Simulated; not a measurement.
# Au(111) / 3 layers Pt(111) / Au(111): resistance against film thickness

Aim: what a thin film of another metal adds to the resistance, first Au(111) / 3 layers Pt(111) / Au(111).

Main program and level: unnamed code; plane-wave DFT, PBE, PAW files; ballistic transport by layer matching (Landauer), zero bias.

## 1. Set-up

The cell holds 11 atoms: 8 Au and 3 Pt. Cell: a = 2.884 Å, b = 2.884 Å, c = 25.173 Å, α = 86.7°, β = 93.3°, γ = 120.0°. It derives from Au and Pt. Regions: lead, 8 atoms (8 Au); films, 3 atoms (3 Pt). The structure is stacked along c, and the current runs across the ab planes.

## 2. With 3 layers

The film is laid into the lead at the lead's in-plane lattice, and the cell closes on the lead's own image. The mesh across the current, 30×30, is finer than the density's, because channels open and close sharply across the zone. Energies from -1 to 1 eV in steps of 0.036 eV cover the slope of the Fermi function at 300 K, so the program can form a conductance.

input.yaml reads:

```yaml
crystal:
  lattice:
    - [2.8837582304, 0.0, 0.0]
    - [-1.4418791152, 2.4974078859, 0.0]
    - [-1.4418791152, 0.8324692953, 25.1182152202]
  atoms:
    - { symbol: Au, position: [0.015623315, 0.984376685, 0.0468699451] }
    - { symbol: Au, position: [0.3802032784, 0.6197967216, 0.1406098352] }
    - { symbol: Au, position: [0.7447832418, 0.2552167582, 0.2343497254] }
    - { symbol: Au, position: [0.1093632052, 0.8906367948, 0.3280896155] }
    - { symbol: Pt, position: [0.4722132357, 0.5277867643, 0.416639707] }
    - { symbol: Pt, position: [0.8333333333, 0.1666666667, 0.5] }
    - { symbol: Pt, position: [0.194453431, 0.805546569, 0.583360293] }
    - { symbol: Au, position: [0.5573034615, 0.4426965385, 0.6719103845] }
    - { symbol: Au, position: [0.9218834249, 0.0781165751, 0.7656502746] }
    - { symbol: Au, position: [0.2864633883, 0.7135366117, 0.8593901648] }
    - { symbol: Au, position: [0.6510433516, 0.3489566484, 0.9531300549] }
kpoints:
  mp_grid: { grid: [15, 15, 1] }
hamiltonian:
  xc: pbe
scf:
  occupations: { method: fermi_dirac, width: 0.1 }
output:
  transmission: { leads: [[0, 1]], kmesh: [30, 30], e_range: [-1.0, 1.0], de: 0.036 }
  write_potential: true
  write_density: true
  volumetric_format: npy
  elf: true
```

On the command line:

```bash
$ dft run input.yaml --threads 4 --pin off --max-ram 8192MiB --backend cpu --events-out ev --progress --plain --runs-dir out
```

Numbers of over 12 decimals in the logs are rounded to 6 here.

Output:

```text
Warning: crystal.symmetry: narrowed to the stabiliser of the k-point mesh — unitary ops 12 → 4; excluded 8 operations that carry a point of the 15×15×1 mesh (shift [0, 0, 0]) off the mesh (the run samples exactly the mesh kpoints.mp_grid names, as under crystal.symmetry.detect: false, and its converged state has the mesh's symmetry, not the crystal's; ε∞, the Born charges and the force constants of a linear response (`dielectric:` by the response, `phonons.method: dfpt`) are averaged over those of the crystal's operations that the state keeps within a tolerance, where `mesh_tensors`, `unaveraged_element` or `gamma_mean_max_change_ev_ang2` stands beside them; [rest of the remark cut]
Engine: dft, aarch64-unknown-linux-gnu
Pseudopotentials: kind: paw
Pseudopotential: Au, paw, valence charge 19, recommended cutoff 420 eV (normal), Au.paw
Pseudopotential: Pt, paw, valence charge 18, recommended cutoff 420 eV (normal), Pt.paw
Functional definition: PBE
  parameter kappa = 0.804
  parameter beta = 0.066725
  exchange = pbe_x(kappa = kappa, mu = beta*pi^2/3)
  correlation = pbe_c(beta = beta)
Crystal: 11 atoms, lattice volume = 180.899 Å³
Basis set: ecut = 420 eV, 3545 PW (Γ)
Bands: 124, of which v1, the nominal top of the filled ones, is band 103 counted from 1 (102 counted from 0)
Symmetry: 4 space group operations
k-points: 64 of 225
Non-local potential: Au, projectors of the file, l = 0: 3, l = 1: 2, l = 2: 2, l = 3: 1
Non-local potential: Pt, projectors of the file, l = 0: 3, l = 1: 2, l = 2: 2, l = 3: 1
PAW form: soft (Blöchl's): semilocal exchange-correlation on the pseudo side does not see the compensation charge
PAW one-centre angular grid: Au, 590 points (default); XC on 64 Gauss nodes
PAW one-centre angular grid: Pt, 590 points (default); XC on 64 Gauss nodes
Initial density: superposition of atomic densities (neutral atoms: chi_scale 0, normalization atom), corrected by the library's trained network
Initial wavefunctions: pseudopotential atomic-orbital guess
Functional: x = pbe(κ = 0.804, μ = 0.219515), c = pbe(β = 0.066725)
SCF iter   1: F=—  HF=-142763.214542 eV  |F-HF|=—  |Δ(HF+E_count)|=         —  Δρ=3.79e-3  dr2=1.73e-1  ethr=1.77e-3  ⟨swp⟩=5.0  Hψ=24835  notcnv=0  defer=419
preconditioner: auto → Kerker (q_TF=auto, 2.788 Å⁻¹)  [metal: Δε(μ)=0.003 eV  Ē_g=10.437 eV  σ=0.100 eV  W_gap=0.01  n_scr=82 (ndim 8)  ℏωp=30.0 eV  f_vac=0.000  D(μ)=6.90/eV (n_scr^D=56)]
SCF iter   2: F=—  HF=-142763.220628 eV  |F-HF|=—  |Δ(HF+E_count)|=   6.09e-3  Δρ=2.13e-3  dr2=1.18e-1  ethr=8.38e-5  ⟨swp⟩=1.1  Hψ=9173  notcnv=0  defer=455
SCF iter   3: F=—  HF=-142763.218012 eV  |F-HF|=—  |Δ(HF+E_count)|=   2.62e-3  Δρ=6.89e-4  dr2=2.81e-2  ethr=5.73e-5  ⟨swp⟩=1.0  Hψ=7297  notcnv=0  defer=455
SCF iter   4: F=—  HF=-142763.217264 eV  |F-HF|=—  |Δ(HF+E_count)|=   7.49e-4  Δρ=2.60e-4  dr2=1.04e-3  ethr=1.37e-5  ⟨swp⟩=1.0  Hψ=7297  notcnv=0  defer=455
SCF iter   5: F=—  HF=-142763.217273 eV  |F-HF|=—  |Δ(HF+E_count)|=   9.53e-6  Δρ=8.11e-5  dr2=1.90e-4  ethr=5.04e-7  ⟨swp⟩=1.0  Hψ=7298  notcnv=0  defer=455
SCF iter   6: F=—  HF=-142763.217289 eV  |F-HF|=—  |Δ(HF+E_count)|=   1.56e-5  Δρ=3.22e-5  dr2=2.40e-5  ethr=9.23e-8  ⟨swp⟩=1.0  Hψ=7298  notcnv=0  defer=455
SCF iter   7: F=—  HF=-142763.217390 eV  |F-HF|=—  |Δ(HF+E_count)|=   1.01e-4  Δρ=1.22e-5  dr2=1.80e-6  ethr=1.16e-8  ⟨swp⟩=1.1  Hψ=7500  notcnv=0  defer=455
SCF iter   8: F=—  HF=-142763.217390 eV  |F-HF|=—  |Δ(HF+E_count)|=   1.34e-7  Δρ=4.39e-6  dr2=3.90e-7  ethr=8.72e-10  ⟨swp⟩=1.4  Hψ=7534  notcnv=0  defer=455
SCF iter   9: F=-142763.217390 eV  HF=-142763.217390 eV  |F-HF|=5.16e-8  |Δ(HF+E_count)|=   2.88e-8  Δρ=1.61e-6  dr2=5.40e-8  ethr=4.85e-11  ⟨swp⟩=8.3  Hψ=26386  notcnv=0
SCF 1 converged in 9 iterations: F = -142763.217390 eV  dr2 = 5.40e-8
  greatest PAW one-centre occupation: 1.000 electrons in one spin orbital (limit 2), on the Au atom at site 7 (counted from 0), in its partial waves of l = 0
transmission: 1062 of 10604 steps passed
transmission: 2122 of 10604 steps passed
[...]
transmission: 10604 of 10604 steps passed
SCF converged after 9 iterations
Free energy (F): -142763.217390 eV
Harris-Foulkes:  -142763.217390 eV  (|F-HF|=5.16e-8)
Internal energy: -142762.995814 eV  (E = F + TS)
E sigma→0 (E₀):  -142763.106602 eV
Entropy (-TS):   -0.221576 eV (-20.143 meV/atom)
Fermi energy:    21.419997 eV
--- Per-component energies (eV) ---
  E_band       = -2026.671460
  E_kinetic    = 6758.634244
  E_local      = -18268.790151  (includes V_loc(G=0)·N_el)
  E_nonlocal   = 1193.657766
  E_hartree    = 7581.154703
  E_xc         = -2612.897718
  E_vxc        = -3115.271492  (∫ρ·V_xc dr)
  E_paw        = -106015.780282  (= ΣΔE_a)
  E_vpaw       = -3757.224122  (= ΣTr[D̂ρ^β])
  E_aug_tail   = 0.012523  (compensation charges beyond the density's cutoff)
  E_ewald      = -31398.986898
  E_smearing   = -0.221576  (= −TS)
  E_closure    = 0.000000  (closes the sum)
  Σ components = -142763.217390   (vs F -142763.217390, Δ=0.00e0)
--- Band table (eV; the first three rows and the last of 64) ---
  k-point 0: bands = [... 99 lower, 19.1262, 19.3002, 19.3003, 19.8307, 19.8312, 20.1159, 20.1160, 20.1208, ... 17 higher]
  k-point 1: bands = [... 99 lower, 19.2028, 19.3288, 19.4427, 19.7921, 19.8101, 20.1260, 20.1730, 20.3751, ... 17 higher]
  k-point 2: bands = [... 99 lower, 19.2015, 19.3407, 19.5042, 19.8172, 19.9657, 20.2812, 20.5751, 21.0553, ... 17 higher]
  k-point 63: bands = [... 99 lower, 21.3023, 21.3647, 21.5868, 21.7041, 21.9444, 22.5483, 22.8909, 22.9409, ... 17 higher]
--- Transmission ---
  basis      : 61 plane waves across, 44 finite elements along
  points     : 241, standing for a mesh of 30 x 30
  filling    : by the input's occupations and mesh, since the crystals that have channels conduct as metals do. If one of these is a semiconductor, that mesh has misplaced its level
  energies   : 56 from -1.000000 to 0.980000 eV about the Fermi level, 0.036000 eV apart; the leads are filled to 0.000000 eV, and channels, transmission and decay are at 0.008000 eV
  crystal 0  : Au1, at the sites [0, 1], period 2.3546 Å, over 18.84 Å; its Hamiltonian steps by up to 7.7 meV
    offset         : up to 0.0000 Å between an atom of the period and one for which it stands
    filled         : 30.6 meV over the level at which it is neutral
    channels       : 7.966667e-1 a spin
    conductance    : 8.5462e14 S/m² at 300 K; may be off by some 0.0 % by where its bands' edges are placed, 4.1 % from the k-mesh, 0.3 % from the distance to neutral
    slowest decay  : 0.0835 /Å at (0.0667, 0.0000)
  junction   : crystal 0 to crystal 0, 0.70 to 23.46 Å
    transmission   : 5.989525e-1 a spin
    conductance    : 6.4854e14 S/m² at 300 K (6.4794e14 on every other point, 6.4899e14 on every other energy)
    error estimate : 0.1 % from the energy spacing and 0.0 % from band edges of the leads and from resonances (wavevectors taken as independent; lower de), 2.9 % from the k-mesh, 3.0 % from the steps of its leads' Hamiltonians or their offsets (lay more layers), 0.6 % from the distance to neutral
    resistance     : 3.7183e-4 Ω µm² beyond half of each lead's own
```

Wall time 3.7 min (4 threads of Arm Neoverse V2, shared host); peak memory 1.3 GiB; 14 min of CPU time.

Numbers from this step:

```
free energy                                                                : -142763.2174 eV
energy at zero smearing                                                    : -142763.1066 eV
Fermi energy                                                               : 21.42 eV
cell area                                                                  : 7.202 Å²
step of the lead's potential                                               : 7.7 meV
ballistic conductance of the lead                                          : 8.55e14 S/m²
estimated errors of the lead's conductance                                 : 0, 4.1, 0.3 % (band edges, k-mesh, distance from neutral)
lead conductance per cell                                                  : 0.7944 G₀
conductance of the junction                                                : 6.49e14 S/m²
junction conductance per cell                                              : 0.6028 G₀
estimated errors of the junction's conductance                             : 0.1, 0, 2.9, 3, 0.6 % (energy step, band edges, k-mesh, leads' steps, distance from neutral)
area resistance that the stack adds (contact term taken off, spin by spin) : 0.3718 fΩ m²
```

Per spin. The transmission, zone mean by energy, zero at the Fermi level:

| energy (eV) | transmission, zone mean |
| --- | --- |
| -1.000 | 0.505 |
| -0.928 | 0.569 |
| -0.892 | 0.564 |
| -0.820 | 0.565 |
| -0.712 | 0.603 |
| -0.640 | 0.619 |
| -0.532 | 0.595 |
| -0.460 | 0.625 |
| -0.424 | 0.607 |
| -0.352 | 0.603 |
| -0.244 | 0.580 |
| -0.136 | 0.604 |
| -0.100 | 0.607 |
| -0.064 | 0.595 |
| 0.008 | 0.599 |
| 0.044 | 0.612 |
| 0.080 | 0.632 |
| 0.116 | 0.615 |
| 0.224 | 0.633 |
| 0.332 | 0.643 |
| 0.404 | 0.635 |
| 0.512 | 0.657 |
| 0.620 | 0.671 |
| 0.692 | 0.666 |
| 0.800 | 0.668 |
| 0.872 | 0.690 |
| 0.980 | 0.695 |

Per spin. Open channels, zone mean, lead against energy, zero at the Fermi level:

energy (eV), open channels, zone mean, lead and a bar from the least value:
```
   -1.000      0.657 
   -0.928      0.683 ####
   -0.856      0.697 #####
   -0.784      0.710 #######
   -0.712      0.723 #########
   -0.676      0.723 #########
   -0.604      0.723 #########
   -0.532      0.737 ###########
   -0.460      0.737 ###########
   -0.388      0.750 #############
   -0.316      0.790 ##################
   -0.244      0.783 #################
   -0.172      0.783 #################
   -0.100      0.783 #################
   -0.028      0.797 ###################
    0.008      0.797 ###################
    0.080      0.797 ###################
    0.152      0.797 ###################
    0.224      0.843 #########################
    0.296      0.843 #########################
    0.368      0.837 #########################
    0.440      0.837 #########################
    0.512      0.837 #########################
    0.584      0.843 #########################
    0.656      0.837 #########################
    0.692      0.837 #########################
    0.764      0.850 ##########################
    0.836      0.863 ############################
    0.908      0.877 ##############################
    0.980      0.873 ##############################
```

Transmission over k1 and k2. At 0.0080 eV from the Fermi level.

Ten even steps from '_' (0.00) to '@' (1.00), each cell a mean:
```
%%##%%@@##**++##**##++++##@@@@**@@--______________________..
--@@%%@@@@@@##########%%%%@@@@%%@@##..______________________
::##@@@@@@@@@@@@@@@@@@@@@@@@@@@@@@@@**..____________________
==++%%@@@@@@@@@@@@@@@@@@@@@@@@@@@@@@%%++++..________________
--****@@@@@@@@@@@@%%%%%%%%@@@@@@@@@@@@%%++**::______________
--**++@@@@@@@@@@@@@@##****##@@@@@@@@@@@@@@**++--____________
==**++@@@@@@@@%%%%%%##========@@%%%%%%@@@@@@##**==::________
--++**@@@@@@@@%%**++++##--::--@@==++##%%@@@@@@%%**++..______
::##@@%%@@@@@@%%**++----##....##::--++**%%@@@@@@%%@@##--..__
##@@@@@@@@@@@@@@%%++--::::______..::--==**@@@@@@@@@@@@@@**++
####%%@@@@@@@@@@@@%%%%%%##__________##%%%%@@@@@@@@@@@@@@%%##
%%####@@@@@@@@@@@@@@**----::________::----++%%@@@@@@@@@@@@@@
--..::++%%@@%%@@@@%%##**==--::++....**::--++**%%@@@@@@%%@@%%
::______::**##@@@@@@%%%%**++--@@::::==%%--++**%%@@@@@@@@##++
==________--==**%%@@@@@@%%####@@======--%%####%%@@@@@@@@++++
--__________..++**##@@@@@@@@@@@@%%********@@@@@@@@@@@@@@++##
--______________--**++@@@@@@@@@@@@%%%%%%%%%%@@@@@@@@@@@@++##
==________________::++**%%@@@@@@@@@@@@@@@@@@@@@@@@@@@@%%%%++
--__________________..--##@@@@@@@@@@@@@@@@@@@@@@@@@@@@@@@@**
::______________________::%%@@@@@@@@%%@@@@%%@@@@##@@@@@@@@@@
##..______________________--@@##@@@@%%**++**++****##%%@@%%##
####--....==::::::::==....==@@**@@**--::++========++--==**%%
```
Columns: k1 (b1) from -0.5 to 0.467; rows upwards: k2 (b2) from -0.5 to 0.467.

Open channels over k1 and k2. At 0.0080 eV from the Fermi level.

Ten even steps from '0' (0.00) to '9' (1.00), each cell a mean:
```
999999999999999999900000000079
999999999999999999900000000004
999999999999999999970000000000
999999999999999999999300000000
999999999999999999999960000000
999999999999999999999998100000
999999999999999999999999930000
999999999999999999999999996000
999999999999977799999999999999
999999999999900059999999999999
999999999999900002999999999999
999999999999992000999999999999
999999999999999555999999999999
911199999999999999999999999999
900006999999999999999999999999
900000399999999999999999999999
900000018999999999999999999999
900000000599999999999999999999
900000000039999999999999999999
910000000000999999999999999999
994000000000999999999999999999
999777777777999999999999999999
```
Columns: k1 (b1) from -0.5 to 0.467; rows upwards: k2 (b2) from -0.5 to 0.467.

Valence density in the ca plane at fractional y = 0.078, with atoms of Au within 0.2 Å of it. It is the smooth field of the valence electrons, not physical close to the nuclei.

Ten even steps from '0' (0 e/Å³) to '9' (11 e/Å³), each cell a mean:
```
53000000000011100000000000000147620000000000
10000000000145300000000000000169720000000000
00000000000256410000000000000146410000000000
00000000000144200000000000000012100001000000
00000000000011000012200000000000000012100000
32000000000000000035410000000000000022100000
84100000000000000146510000000000000011000000
95100000000000000023200000000012200000000000
```
Columns run along c (16.0 Å, from fractional 0.05 to 0.69 of the cell), rows up along a (2.9 Å).

ELF in the ca plane at fractional y = 0.078, with atoms of Au within 0.2 Å of it. It is the smooth field of the valence electrons, not physical close to the nuclei.

Ten even steps from '0' (0.13) to '9' (0.68), each cell a mean:
```
86311111101355421134321112222589962221100001
54211111112577641111100011122599973221100001
21001122112688741111100011222589852222210112
11001121112577631123321112222356522234421123
33101111111355321246642122211122222367522234
76311111000122111478752112211112222477522234
97421111000011111478752112211123222345421122
98521111000122211357641122222357632222210011
```
Columns run along c (16.0 Å, from fractional 0.05 to 0.69 of the cell), rows up along a (2.9 Å).

Electrostatic potential energy in the ca plane at fractional y = 0.078, with atoms of Au within 0.2 Å of it. With pseudopotentials it is smooth inside the atoms' cores, unlike the true potential.

Values in eV, 5 rows by 16 columns, each cell a mean:
```
 -8  22  21  22  -3   7  18  16  23  22   6 -29   4  23  24  23
 19  22  19  19 -21  -6  22  22  24  22   7 -29   8  19  22  21
 19  22  20  21  -8   7  14   6  22  21  20   6  17  -7  15  12
 -9  22  22  23  19  21  -4 -18  19  18  23  21  18 -16  14  13
-22  20  22  24  20  21  -1 -11  21  20  19  -5  15  11  21  21
```
Columns run along c (16.0 Å, from fractional 0.05 to 0.69 of the cell; values clipped at the 3rd and 97th percentile), rows up along a (2.9 Å).

The lead's potential steps by 7.7 meV from period to period, small in itself. The program estimates the junction's conductance to 2.9 % from the k-mesh, 0.6 % from the leads' distance from neutral and 3 % from their steps.

By hand: 1/G − 1/G_lead = 1/0.6485 − 1/0.8546 = 0.372 fΩ m² with G in 10¹⁵ S/m².

## 3. With 5 layers, film layers 5

The stack now holds 5 film layers; the k-mesh follows the cell, and the energies span -0.27 to 0.27 eV.

System of this step: Au(111) / 5 layers Pt(111) / Au(111). The cell holds 13 atoms: 8 Au and 5 Pt. Cell: a = 2.884 Å, b = 2.884 Å, c = 29.353 Å, α = 92.8°, β = 87.2°, γ = 120.0°. It derives from Au and Pt. Regions: lead, 8 atoms (8 Au); films, 5 atoms (5 Pt). The structure is stacked along c, and the current runs across the ab planes.

input.yaml reads:

```yaml
crystal:
  lattice:
    - [2.8837582304, 0.0, 0.0]
    - [-1.4418791152, 2.4974078859, 0.0]
    - [1.4418791152, -0.8324692953, 29.3059387786]
  atoms:
    - { symbol: Au, position: [0.986609206, 0.013390794, 0.040172382] }
    - { symbol: Au, position: [0.2931609513, 0.7068390487, 0.120517146] }
    - { symbol: Au, position: [0.5997126967, 0.4002873033, 0.20086191] }
    - { symbol: Au, position: [0.906264442, 0.093735558, 0.281206674] }
    - { symbol: Pt, position: [0.2142989184, 0.7857010816, 0.3571032448] }
    - { symbol: Pt, position: [0.5238161259, 0.4761838741, 0.4285516224] }
    - { symbol: Pt, position: [0.8333333333, 0.1666666667, 0.5] }
    - { symbol: Pt, position: [0.1428505408, 0.8571494592, 0.5714483776] }
    - { symbol: Pt, position: [0.4523677483, 0.5476322517, 0.6428967552] }
    - { symbol: Au, position: [0.7604022247, 0.2395977753, 0.718793326] }
    - { symbol: Au, position: [0.06695397, 0.93304603, 0.79913809] }
    - { symbol: Au, position: [0.3735057153, 0.6264942847, 0.879482854] }
    - { symbol: Au, position: [0.6800574607, 0.3199425393, 0.959827618] }
kpoints:
  mp_grid: { grid: [15, 15, 1] }
hamiltonian:
  xc: pbe
scf:
  occupations: { method: fermi_dirac, width: 0.1 }
output:
  transmission:
    leads: [[0, 1]]
    kmesh: [30, 30]
    e_range: [-0.27, 0.27]
    de: 0.036
  write_potential: true
  write_density: true
  volumetric_format: npy
```

Output:

```text
[...]
Crystal: 13 atoms, lattice volume = 211.059 Å³
Basis set: ecut = 420 eV, 4129 PW (Γ)
Bands: 146, of which v1, the nominal top of the filled ones, is band 121 counted from 1 (120 counted from 0)
Symmetry: 4 space group operations
k-points: 64 of 225
[...]
--- Transmission ---
  basis      : 61 plane waves across, 51 finite elements along
  points     : 241, standing for a mesh of 30 x 30
[...]
filled         : 31.9 meV over the level at which it is neutral
    channels       : 7.966667e-1 a spin
[...]
slowest decay  : 0.0849 /Å at (0.0667, 0.0000)
  junction   : crystal 0 to crystal 0, 0.70 to 27.65 Å
    transmission   : 5.675955e-1 a spin
[...]
resistance     : 4.3195e-4 Ω µm² beyond half of each lead's own
[key lines of the parts left out:]
SCF converged after 9 iterations
Free energy (F): -167809.117694 eV
Fermi energy:    21.700165 eV
```

Run time: 2 min. Hardware: 4 threads; peak memory 1.7 GiB.

Numbers from this step:

| Property | Result |
| --- | --- |
| free energy | -167809.1177 eV |
| energy at zero smearing | -167808.9686 eV |
| Fermi energy | 21.70 eV |
| estimated errors of the lead's conductance | 0, 4.2, 0.3 % (band edges, k-mesh, distance from neutral) |
| conductance of the junction | 6.24e14 S/m² |
| junction conductance per cell | 0.5802 G₀ |
| estimated errors of the junction's conductance | 0, 0, 3.9, 4, 2.1 % (energy step, band edges, k-mesh, leads' steps, distance from neutral) |
| area resistance that the stack adds (contact term taken off, spin by spin) | 0.4320 fΩ m² |

Per spin. The transmission, zone mean by energy, zero at the Fermi level:

| energy (eV) | transmission, zone mean |
| --- | --- |
| -0.270 | 0.715 |
| -0.234 | 0.669 |
| -0.198 | 0.655 |
| -0.162 | 0.614 |
| -0.126 | 0.621 |
| -0.090 | 0.637 |
| -0.054 | 0.596 |
| -0.018 | 0.575 |
| 0.018 | 0.568 |
| 0.054 | 0.574 |
| 0.090 | 0.570 |
| 0.126 | 0.564 |
| 0.162 | 0.596 |
| 0.198 | 0.624 |
| 0.234 | 0.621 |
| 0.270 | 0.575 |

The conductance of the junction is 6.2e14 S/m², 3.8 % under the 6.5e14 S/m² of the last finished run, within the error estimates, leads' steps apart, of 2.9 and 3.9 %.

[end of part 1 of 2]

[Logs are printed without paths, hosts, clocks, repeated set-up lines and the standing remarks that a program may print on its own settings, such as how far it seeks lower states.]

[Hosts, paths, dates, database ids (printed as entryN), source tags and the programs' standing remarks are cut or masked in the printed files.]
